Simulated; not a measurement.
**Slab bands of 3 layers of Li on Cu(111)**

Wanted: the bands of 3 layers of Li on Cu(111), and its levels against the vacuum.

Method: plane-wave DFT, PBE, built-in PAW, in the first sound run; inputs show where later runs differ.

**1. The starting structure**

The cell holds 11 atoms: 8 Cu and 3 Li. Cell: a = 2.553 Å, b = 2.553 Å, c = 38.842 Å, α = 90.0°, β = 90.0°, γ = 60.0°. Vacuum lies along c.

**2. Relaxing the slab**

The structure is relaxed first, because levels and dipoles at a surface follow the positions of the outer atoms.

Input file input.yaml:

```yaml
crystal:
  lattice:
    - [2.5526554801, 0.0, 0.0]
    - [1.27632774, 2.2106644929, 0.0]
    - [0.0, 0.0, 38.8423447177]
  atoms:
    - { symbol: Cu, position: [0.6666666667, 0.6666666667, 0.2317058886] }
    - { symbol: Cu, position: [0.0, 0.0, 0.2853647109] }
    - { symbol: Cu, position: [0.3333333333, 0.3333333333, 0.3390235332] }
    - { symbol: Cu, position: [0.6666666667, 0.6666666667, 0.3926823555] }
    - { symbol: Cu, position: [0.0, 0.0, 0.4463411777] }
    - { symbol: Cu, position: [0.3333333333, 0.3333333333, 0.5] }
    - { symbol: Cu, position: [0.6666666667, 0.6666666667, 0.5536588223] }
    - { symbol: Cu, position: [0.0, 0.0, 0.6073176445] }
    - { symbol: Li, position: [0.3333333333, 0.3333333333, 0.6609764668] }
    - { symbol: Li, position: [0.6666666667, 0.6666666667, 0.7146352891] }
    - { symbol: Li, position: [0.0, 0.0, 0.7682941114] }
kpoints:
  mp_grid: { grid: [18, 18, 1] }
hamiltonian:
  xc: pbe
scf:
  occupations: { method: fermi_dirac, width: 0.1 }
  convergence: { dr2_threshold: 1.0e-08 }
efield:
  axis: 3
  dipole_correction: true
  ramp_position: 0.97
  ramp_width: 0.06
relax:
  f_tol: 0.01
  max_steps: 60
  constraints: [{ sites: [2, 3, 4, 5] }]
output:
  write_potential: true
  write_density: true
  volumetric_format: npy
```

Launch:

```console
$ dft run input.yaml --threads 8 --pin off --max-ram 12288MiB --backend cpu --events-out ev --progress --plain --runs-dir out
```

Numbers of over 12 decimals in the logs are rounded to 6 here.

Log:

```text
Engine: dft, aarch64-unknown-linux-gnu
Pseudopotentials: kind: paw
Pseudopotential: Cu, paw, valence charge 19, recommended cutoff 420 eV (normal), Cu.paw
Pseudopotential: Li, paw, valence charge 3, recommended cutoff 420 eV (normal), Li.paw
Functional definition: PBE
  parameter kappa = 0.804
  parameter beta = 0.066725
  exchange = pbe_x(kappa = kappa, mu = beta*pi^2/3)
  correlation = pbe_c(beta = beta)
Crystal: 11 atoms, lattice volume = 219.190 Å³
Basis set: ecut = 420 eV, 4383 PW (Γ), exchange–correlation on 36×36×540 points (8 copies of the dense FFT grid, shifted against one another)
Bands: 97, of which v1, the nominal top of the filled ones, is band 81 counted from 1 (80 counted from 0)
Symmetry: 6 space group operations
Space group: P3m1 (ITA 156), of the structure as read, at distance tolerance 6.0e-5 Å
k-points: 37 of 324 (time reversal used)
Non-local potential: Cu, projectors of the file, l = 0: 3, l = 1: 2, l = 2: 3, l = 3: 1
Non-local potential: Li, projectors of the file, l = 0: 3, l = 1: 2, l = 2: 1
PAW form: soft (Blöchl's): semilocal exchange-correlation on the pseudo side does not see the compensation charge
PAW one-centre angular grid: Cu, 590 points (default); XC on 64 Gauss nodes
PAW one-centre angular grid: Li, 110 points (default); XC on 64 Gauss nodes
Initial density: superposition of atomic densities (neutral atoms: chi_scale 0, normalization atom), corrected by the library's trained network
Initial wavefunctions: pseudopotential atomic-orbital guess
Functional: x = pbe(κ = 0.804, μ = 0.219515), c = pbe(β = 0.066725)
SCF iter   1: F=—  HF=-53614.326855 eV  |F-HF|=—  |Δ(HF+E_count)|=         —  Δρ=1.23e-2  dr2=3.69e1  ethr=1.77e-3  p=0.020 e·Å  D=1.67e-2 V/Å  ΔV_dip=-0.65 eV  dr2_dipole=3.36e1  V_vac-E_F(+/−)=3.73/4.38 eV  ⟨swp⟩=7.6  Hψ=14458  notcnv=0  defer=99
efield: sawtooth ramp at fractional position 0.9700 (set: `efield.ramp_position`, or a place that a band, a saddle search or an elastic batch's reference lends), width 0.0600; the density the first Hamiltonian is built on has a dipole p = 0.020 e·Å; the dipole correction subtracts the counter field D = 1.67e-2 V/Å, which shifts the + side's vacuum level by -0.65 eV against the − side's; the planar-averaged density in the ramp window peaks in size at 5.5e-5 e/Å³
preconditioner: auto → LDOS  [metal: Δε(μ)=0.022 eV  Ē_g=8.160 eV  σ=0.100 eV  W_gap=0.05  n_scr=32 (ndim 8)  ℏωp=23.9 eV  f_vac=0.398  D(μ)=3.71/eV (n_scr^D=20)  β→1.0]
SCF iter   2: F=—  HF=-53614.014335 eV  |F-HF|=—  |Δ(HF+E_count)|=   3.13e-1  Δρ=3.72e-3  dr2=3.99e-2  ethr=1.77e-3  p=0.035 e·Å  D=2.89e-2 V/Å  ΔV_dip=-1.12 eV  dr2_dipole=3.87e-4  V_vac-E_F(+/−)=3.63/4.75 eV  ⟨swp⟩=2.3  Hψ=4433  notcnv=0  defer=147
SCF iter   3: F=—  HF=-53614.031694 eV  |F-HF|=—  |Δ(HF+E_count)|=   1.74e-2  Δρ=6.78e-3  dr2=6.21e-2  ethr=2.48e-5  p=0.033 e·Å  D=2.73e-2 V/Å  ΔV_dip=-1.06 eV  dr2_dipole=3.37e-3  V_vac-E_F(+/−)=3.73/4.79 eV  ⟨swp⟩=2.3  Hψ=6949  notcnv=0  defer=164
SCF iter   4: F=—  HF=-53614.022602 eV  |F-HF|=—  |Δ(HF+E_count)|=   9.09e-3  Δρ=3.84e-3  dr2=2.69e-2  ethr=2.48e-5  p=0.032 e·Å  D=2.65e-2 V/Å  ΔV_dip=-1.03 eV  dr2_dipole=6.00e-3  V_vac-E_F(+/−)=3.76/4.79 eV  ⟨swp⟩=2.1  Hψ=6689  notcnv=0  defer=164
SCF iter   5: F=—  HF=-53614.018787 eV  |F-HF|=—  |Δ(HF+E_count)|=   3.81e-3  Δρ=1.11e-3  dr2=1.79e-3  ethr=1.67e-5  p=0.031 e·Å  D=2.59e-2 V/Å  ΔV_dip=-1.01 eV  dr2_dipole=9.75e-5  V_vac-E_F(+/−)=3.80/4.81 eV  ⟨swp⟩=2.1  Hψ=4994  notcnv=0  defer=164
SCF iter   6: F=—  HF=-53614.018484 eV  |F-HF|=—  |Δ(HF+E_count)|=   3.04e-4  Δρ=5.47e-4  dr2=4.61e-4  ethr=1.11e-6  p=0.030 e·Å  D=2.51e-2 V/Å  ΔV_dip=-0.98 eV  dr2_dipole=3.11e-6  V_vac-E_F(+/−)=3.83/4.81 eV  ⟨swp⟩=2.3  Hψ=5605  notcnv=0  defer=164
SCF iter   7: F=—  HF=-53614.018415 eV  |F-HF|=—  |Δ(HF+E_count)|=   6.90e-5  Δρ=8.30e-5  dr2=3.73e-5  ethr=2.87e-7  p=0.030 e·Å  D=2.46e-2 V/Å  ΔV_dip=-0.95 eV  dr2_dipole=7.31e-7  V_vac-E_F(+/−)=3.86/4.81 eV  ⟨swp⟩=2.0  Hψ=4958  notcnv=0  defer=164
SCF iter   8: F=—  HF=-53614.018426 eV  |F-HF|=—  |Δ(HF+E_count)|=   1.14e-5  Δρ=7.47e-5  dr2=1.43e-5  ethr=2.32e-8  p=0.029 e·Å  D=2.42e-2 V/Å  ΔV_dip=-0.94 eV  dr2_dipole=2.10e-6  V_vac-E_F(+/−)=3.87/4.81 eV  ⟨swp⟩=2.4  Hψ=5707  notcnv=0  defer=164
SCF iter   9: F=—  HF=-53614.018438 eV  |F-HF|=—  |Δ(HF+E_count)|=   1.19e-5  Δρ=4.94e-5  dr2=4.61e-6  ethr=8.91e-9  p=0.029 e·Å  D=2.39e-2 V/Å  ΔV_dip=-0.93 eV  dr2_dipole=4.72e-8  V_vac-E_F(+/−)=3.89/4.81 eV  ⟨swp⟩=2.1  Hψ=5065  notcnv=0  defer=164
SCF iter  10: F=—  HF=-53614.018358 eV  |F-HF|=—  |Δ(HF+E_count)|=   7.98e-5  Δρ=1.57e-5  dr2=1.68e-6  ethr=2.86e-9  p=0.029 e·Å  D=2.38e-2 V/Å  ΔV_dip=-0.92 eV  dr2_dipole=7.94e-7  V_vac-E_F(+/−)=3.89/4.81 eV  ⟨swp⟩=2.0  Hψ=5109  notcnv=0  defer=151
SCF iter  11: F=—  HF=-53614.018359 eV  |F-HF|=—  |Δ(HF+E_count)|=   1.17e-6  Δρ=1.45e-5  dr2=7.80e-7  ethr=1.04e-9  p=0.029 e·Å  D=2.38e-2 V/Å  ΔV_dip=-0.92 eV  dr2_dipole=1.85e-7  V_vac-E_F(+/−)=3.89/4.81 eV  ⟨swp⟩=2.1  Hψ=4469  notcnv=0  defer=151
SCF iter  12: F=—  HF=-53614.018359 eV  |F-HF|=—  |Δ(HF+E_count)|=   2.29e-7  Δρ=5.18e-6  dr2=1.21e-7  ethr=4.84e-10  p=0.029 e·Å  D=2.37e-2 V/Å  ΔV_dip=-0.92 eV  dr2_dipole=3.53e-9  V_vac-E_F(+/−)=3.89/4.81 eV  ⟨swp⟩=1.9  Hψ=4069  notcnv=0  defer=151
SCF iter  13: F=—  HF=-53614.018360 eV  |F-HF|=—  |Δ(HF+E_count)|=   1.07e-7  Δρ=2.10e-6  dr2=1.89e-8  ethr=7.49e-11  p=0.029 e·Å  D=2.37e-2 V/Å  ΔV_dip=-0.92 eV  dr2_dipole=2.78e-9  V_vac-E_F(+/−)=3.89/4.81 eV  ⟨swp⟩=2.1  Hψ=4546  notcnv=0  defer=151
SCF iter  14: F=-53614.018360 eV  HF=-53614.018360 eV  |F-HF|=1.03e-8  |Δ(HF+E_count)|=   8.57e-8  Δρ=2.35e-6  dr2=8.83e-9  ethr=6.21e-12  p=0.029 e·Å  D=2.37e-2 V/Å  ΔV_dip=-0.92 eV  dr2_dipole=1.33e-9  V_vac-E_F(+/−)=3.89/4.81 eV  ⟨swp⟩=9.0  Hψ=23059  notcnv=0
SCF 1 converged in 14 iterations: F = -53614.018360 eV  dr2 = 8.83e-9
  greatest PAW one-centre occupation: 1.000 electrons in one spin orbital (limit 2), on the Cu atom at site 0 (counted from 0), in its partial waves of l = 0
relax step   1: F+E_penalty+E_count = -53614.01835969 eV  Δ(F+E_penalty+E_count) = +0.000e0 eV  max|allowed force component| = 5.891e-1 eV/Å  Δτ_max = 0.0000 Å  (14 SCF iters, accepted)
Initial density: handed on by an earlier stage of this run
Initial wavefunctions: those handed on with the density
iter 1 solved again at ethr=1.22e-3 eV; its pass at ethr=3.10e-3 eV (dr2=1.96e0 eV) is discarded
[...]
preconditioner: auto → LDOS  [metal: Δε(μ)=0.014 eV  Ē_g=7.840 eV  σ=0.100 eV  W_gap=0.03  n_scr=32 (ndim 8)  ℏωp=23.9 eV  f_vac=0.372  D(μ)=3.95/eV (n_scr^D=22)  β→1.0]
SCF iter   2: F=—  HF=-53614.292175 eV  |F-HF|=—  |Δ(HF+E_count)|=   2.63e-2  Δρ=1.85e-3  dr2=4.18e-2  ethr=4.33e-4  p=0.018 e·Å  D=1.51e-2 V/Å  ΔV_dip=-0.59 eV  dr2_dipole=1.89e-2  V_vac-E_F(+/−)=4.22/4.81 eV  ⟨swp⟩=2.0  Hψ=3774  notcnv=0  defer=142
SCF iter   3: F=—  HF=-53614.294683 eV  |F-HF|=—  |Δ(HF+E_count)|=   2.51e-3  Δρ=3.62e-3  dr2=2.36e-2  ethr=2.60e-5  p=0.020 e·Å  D=1.62e-2 V/Å  ΔV_dip=-0.63 eV  dr2_dipole=1.70e-5  V_vac-E_F(+/−)=4.18/4.81 eV  ⟨swp⟩=2.1  Hψ=6534  notcnv=0  defer=142
SCF iter   4: F=—  HF=-53614.291673 eV  |F-HF|=—  |Δ(HF+E_count)|=   3.01e-3  Δρ=2.34e-3  dr2=8.65e-3  ethr=1.46e-5  p=0.020 e·Å  D=1.61e-2 V/Å  ΔV_dip=-0.63 eV  dr2_dipole=1.97e-4  V_vac-E_F(+/−)=4.18/4.81 eV  ⟨swp⟩=2.0  Hψ=6526  notcnv=0  defer=142
SCF iter   5: F=—  HF=-53614.290370 eV  |F-HF|=—  |Δ(HF+E_count)|=   1.30e-3  Δρ=3.17e-4  dr2=3.14e-4  ethr=5.38e-6  p=0.020 e·Å  D=1.63e-2 V/Å  ΔV_dip=-0.63 eV  dr2_dipole=9.65e-5  V_vac-E_F(+/−)=4.17/4.81 eV  ⟨swp⟩=2.0  Hψ=5208  notcnv=0  defer=151
SCF iter   6: F=—  HF=-53614.290341 eV  |F-HF|=—  |Δ(HF+E_count)|=   2.92e-5  Δρ=1.96e-4  dr2=6.64e-5  ethr=1.95e-7  p=0.020 e·Å  D=1.64e-2 V/Å  ΔV_dip=-0.64 eV  dr2_dipole=3.44e-6  V_vac-E_F(+/−)=4.17/4.81 eV  ⟨swp⟩=2.1  Hψ=5151  notcnv=0  defer=151
SCF iter   7: F=—  HF=-53614.290341 eV  |F-HF|=—  |Δ(HF+E_count)|=   2.80e-7  Δρ=4.13e-5  dr2=4.90e-6  ethr=4.13e-8  p=0.020 e·Å  D=1.65e-2 V/Å  ΔV_dip=-0.64 eV  dr2_dipole=3.82e-8  V_vac-E_F(+/−)=4.16/4.81 eV  ⟨swp⟩=2.0  Hψ=5150  notcnv=0  defer=151
SCF iter   8: F=—  HF=-53614.290285 eV  |F-HF|=—  |Δ(HF+E_count)|=   5.67e-5  Δρ=3.42e-5  dr2=2.42e-6  ethr=3.04e-9  p=0.020 e·Å  D=1.66e-2 V/Å  ΔV_dip=-0.65 eV  dr2_dipole=8.35e-9  V_vac-E_F(+/−)=4.16/4.81 eV  ⟨swp⟩=2.2  Hψ=6243  notcnv=0  defer=161
SCF iter   9: F=—  HF=-53614.290285 eV  |F-HF|=—  |Δ(HF+E_count)|=   1.58e-7  Δρ=2.01e-5  dr2=8.81e-7  ethr=1.50e-9  p=0.020 e·Å  D=1.67e-2 V/Å  ΔV_dip=-0.65 eV  dr2_dipole=4.03e-11  V_vac-E_F(+/−)=4.16/4.81 eV  ⟨swp⟩=2.0  Hψ=4969  notcnv=0  defer=161
SCF iter  10: F=—  HF=-53614.290285 eV  |F-HF|=—  |Δ(HF+E_count)|=   2.09e-8  Δρ=6.17e-6  dr2=1.29e-7  ethr=5.47e-10  p=0.020 e·Å  D=1.68e-2 V/Å  ΔV_dip=-0.65 eV  dr2_dipole=3.45e-9  V_vac-E_F(+/−)=4.16/4.81 eV  ⟨swp⟩=2.1  Hψ=4951  notcnv=0  defer=161
SCF iter  11: F=—  HF=-53614.290285 eV  |F-HF|=—  |Δ(HF+E_count)|=   1.01e-7  Δρ=5.89e-6  dr2=5.91e-8  ethr=7.99e-11  p=0.020 e·Å  D=1.68e-2 V/Å  ΔV_dip=-0.65 eV  dr2_dipole=1.40e-12  V_vac-E_F(+/−)=4.15/4.81 eV  ⟨swp⟩=2.3  Hψ=5339  notcnv=0  defer=161
SCF iter  12: F=—  HF=-53614.290285 eV  |F-HF|=—  |Δ(HF+E_count)|=   2.46e-8  Δρ=2.75e-6  dr2=1.80e-8  ethr=3.67e-11  p=0.020 e·Å  D=1.68e-2 V/Å  ΔV_dip=-0.65 eV  dr2_dipole=6.59e-10  V_vac-E_F(+/−)=4.15/4.81 eV  ⟨swp⟩=2.0  Hψ=4925  notcnv=0  defer=161
SCF iter  13: F=-53614.290285 eV  HF=-53614.290285 eV  |F-HF|=3.11e-9  |Δ(HF+E_count)|=   1.62e-8  Δρ=1.05e-6  dr2=3.49e-9  ethr=6.21e-12  p=0.020 e·Å  D=1.68e-2 V/Å  ΔV_dip=-0.65 eV  dr2_dipole=1.62e-10  V_vac-E_F(+/−)=4.15/4.81 eV  ⟨swp⟩=8.2  Hψ=22239  notcnv=0
SCF 6 converged in 13 iterations: F = -53614.290285 eV  dr2 = 3.49e-9
relax step   6: F+E_penalty+E_count = -53614.29028500 eV  Δ(F+E_penalty+E_count) = -7.545e-3 eV  max|allowed force component| = 1.741e-3 eV/Å  Δτ_max = 0.1857 Å  (13 SCF iters, accepted)
NSCF: frozen V_eff on 37 k-points
the band table was solved once a step of the walk had ended and its energy, with any forces and stress, was formed, with the checks that follow a solve (17293 applications of the Hamiltonian). They found nothing against the state; the energy, forces and stress were not computed again (output.eigenvalues in the input reference)
WARN: The output density's exchange-correlation potential varies sharply where the density is thin. Do not read a vacuum level from v_tot or v_xc, or from such a field of the output density. On a cell that repeats whose density bears no net charge and no dipole along the vacuum's axis use v_es (v_loc + v_h of the components); under efield.dipole_correction with no amplitude use v_es + v_field, which holds any externa [...]
SCF converged after 13 iterations
Free energy (F): -53614.290285 eV
Harris-Foulkes:  -53614.290285 eV  (|F-HF|=3.11e-9)
Internal energy: -53614.163364 eV  (E = F + TS)
E sigma→0 (E₀):  -53614.226824 eV
Entropy (-TS):   -0.126921 eV (-11.538 meV/atom)
Fermi energy:    6.062104 eV
Dipole field:    D = 0.016774 V/Å  (p = 0.020318 e·Å, saw-weighted, corrected)
Work function:   Φ+ = 4.1545 eV   Φ− = 4.8060 eV
Levels:          The Fermi level and band energies are counted from a zero that moves with the ramp; work functions are not
--- Per-component energies (eV) ---
  E_band       = -4724.888943
  E_kinetic    = 2466.708425
  E_local      = -773965.228232  (includes V_loc(G=0)·N_el)
  E_nonlocal   = 3020.291433
  E_hartree    = 384182.714140
  E_xc         = -747.265295
  E_vxc        = -964.179490  (∫ρ·V_xc dr)
  E_paw        = -13367.240492  (= ΣΔE_a)
  E_vpaw       = -3654.526517  (= ΣTr[D̂ρ^β])
  E_aug_tail   = 0.002351  (compensation charges beyond the density's cutoff)
  E_efield     = 0.000170  (sawtooth field / dipole correction)
  E_vefield    = 6.614979  (∫n·V_field dr)
  E_ewald      = 344795.854136
  E_smearing   = -0.126921  (= −TS)
  E_closure    = 0.000000  (closes the sum)
  Σ components = -53614.290285   (vs F -53614.290285, Δ=0.00e0)
--- Forces (eV/Å), atoms counted from 1 ---
  atom   1  Cu    -0.00000000    -0.00000000    -0.00010130
  atom   2  Cu    -0.00000000    -0.00000000    -0.00032492
  atom   3  Cu    -0.00000000     0.00000000    -0.06719442
  atom   4  Cu     0.00000000     0.00000000    -0.01445612
  atom   5  Cu    -0.00000000    -0.00000000     0.00779044
  atom   6  Cu     0.00000000    -0.00000000     0.07029590
  atom   7  Cu    -0.00000000    -0.00000000    -0.00089974
  atom   8  Cu    -0.00000000    -0.00000000     0.00174104
  atom   9  Li     0.00000000     0.00000000     0.00087771
  atom  10  Li     0.00000000    -0.00000000     0.00111547
  atom  11  Li     0.00000000     0.00000000     0.00113378
  max |Σ_I F_I| component: 2.21e-5 eV/Å
--- Band table (eV; the first three rows and the last of 37) ---
  k-point 0: bands = [... 77 lower, 4.1018, 4.2518, 4.2518, 4.3815, 4.3815, 4.4671, 4.4671, 4.5455, ... 12 higher]
  k-point 1: bands = [... 77 lower, 4.1045, 4.2129, 4.2537, 4.3086, 4.3837, 4.4686, 4.5278, 5.0149, ... 12 higher]
  k-point 2: bands = [... 77 lower, 4.1108, 4.1956, 4.2583, 4.3895, 4.4728, 4.4876, 4.9500, 5.4872, ... 12 higher]
  k-point 36: bands = [... 77 lower, 9.0629, 9.3646, 9.3747, 9.3790, 9.4571, 9.5174, 9.5334, 9.6378, ... 12 higher]
--- Relaxed structure (6 steps of the walk, 6 accepted, 0 SCFs on fresh bases) ---
  F+E_penalty+E_count = -53614.29028500 eV   max|allowed force component| = 1.741e-3 eV/Å
  atoms:
    - { symbol: Cu, position: [0.666667, 0.666667, 0.231391] }
    - { symbol: Cu, position: [-2.910854854120257e-19, 4.366282281199396e-19, 0.285106] }
    - { symbol: Cu, position: [0.333333, 0.333333, 0.3390235332] }
    - { symbol: Cu, position: [0.666667, 0.666667, 0.392682] }
    - { symbol: Cu, position: [0.0, 0.0, 0.4463411777] }
    - { symbol: Cu, position: [0.333333, 0.333333, 0.500000] }
    - { symbol: Cu, position: [0.666667, 0.666667, 0.554047] }
    - { symbol: Cu, position: [1.4644177499355113e-18, -2.1966266249127467e-18, 0.608618] }
    - { symbol: Li, position: [0.333333, 0.333333, 0.663967] }
    - { symbol: Li, position: [0.666667, 0.666667, 0.729495] }
    - { symbol: Li, position: [2.828463138124165e-17, -4.2426947072047145e-17, 0.793408] }
```

Elapsed: 2.6 min, on 8 threads of Arm Neoverse N1, shared host; peak memory 1.5 GiB.

The steps of the relaxation:

| step | energy less that of the first step (eV) | largest force component (eV/Å) |
| --- | --- | --- |
| 1 | 0.0000 | 0.5891 |
| 2 | -0.1310 | 0.3624 |
| 3 | -0.1972 | 0.1930 |
| 4 | -0.2397 | 0.1134 |
| 5 | -0.2644 | 0.0521 |
| 6 | -0.2719 | 0.0017 |

Forces are held to the 6 operations that the run works with; a distortion that breaks them can't arise in this run.

The atoms that moved most (Å):

| atom | dx | dy | dz | length |
| --- | --- | --- | --- | --- |
| Li11 | 0.000 | 0.000 | 0.975 | 0.975 |
| Li10 | 0.000 | 0.000 | 0.577 | 0.577 |
| Li9 | 0.000 | 0.000 | 0.116 | 0.116 |
| Cu8 | 0.000 | 0.000 | 0.051 | 0.051 |
| Cu7 | 0.000 | 0.000 | 0.015 | 0.015 |
| Cu1 | 0.000 | 0.000 | -0.012 | 0.012 |
| Cu2 | 0.000 | 0.000 | -0.010 | 0.010 |

The relaxed structure:

```cif
data_structure
_symmetry_space_group_name_H-M 'P 1'
_symmetry_Int_Tables_number 1
_cell_length_a 2.5527
_cell_length_b 2.5527
_cell_length_c 38.8423
_cell_angle_alpha 90.000
_cell_angle_beta 90.000
_cell_angle_gamma 60.000
_cell_volume 219.19
loop_
_atom_site_label
_atom_site_type_symbol
_atom_site_fract_x
_atom_site_fract_y
_atom_site_fract_z
_atom_site_occupancy
Cu1 Cu 0.66667 0.66667 0.23139 1
Cu2 Cu 0.00000 0.00000 0.28511 1
Cu3 Cu 0.33333 0.33333 0.33902 1
Cu4 Cu 0.66667 0.66667 0.39268 1
Cu5 Cu 0.00000 0.00000 0.44634 1
Cu6 Cu 0.33333 0.33333 0.50000 1
Cu7 Cu 0.66667 0.66667 0.55405 1
Cu8 Cu 0.00000 0.00000 0.60862 1
Li9 Li 0.33333 0.33333 0.66397 1
Li10 Li 0.66667 0.66667 0.72949 1
Li11 Li 0.00000 0.00000 0.79341 1
```

This step gave:

| Quantity | Value |
| --- | --- |
| energy at zero smearing | -53614.2268 eV |
| work function, upper face | 4.155 eV |
| work function, lower face | 4.806 eV |
| dipole along the normal | 0.02032 e·Å |
| step between the vacuum levels | -0.6515 eV |

The relaxation took 6 steps and lowered the energy by 0.27 eV; the largest force on the free atoms ends at 0.0017 eV/Å.

The work function of the upper face is 4.15 eV.

(Continued in part 2 of 3.)

[Logs are printed without paths, hosts, clocks, repeated set-up lines and the standing remarks that a program may print on its own settings, such as how far it seeks lower states.]

[Hosts, paths, dates, database ids (printed as entryN), source tags and the programs' standing remarks are cut or masked in the printed files.]

[Maps of the electrostatic potential energy from the program leave out the sawtooth potential of an applied field or a dipole correction, so their vacuum need not be flat; planar profiles and work functions include it.]
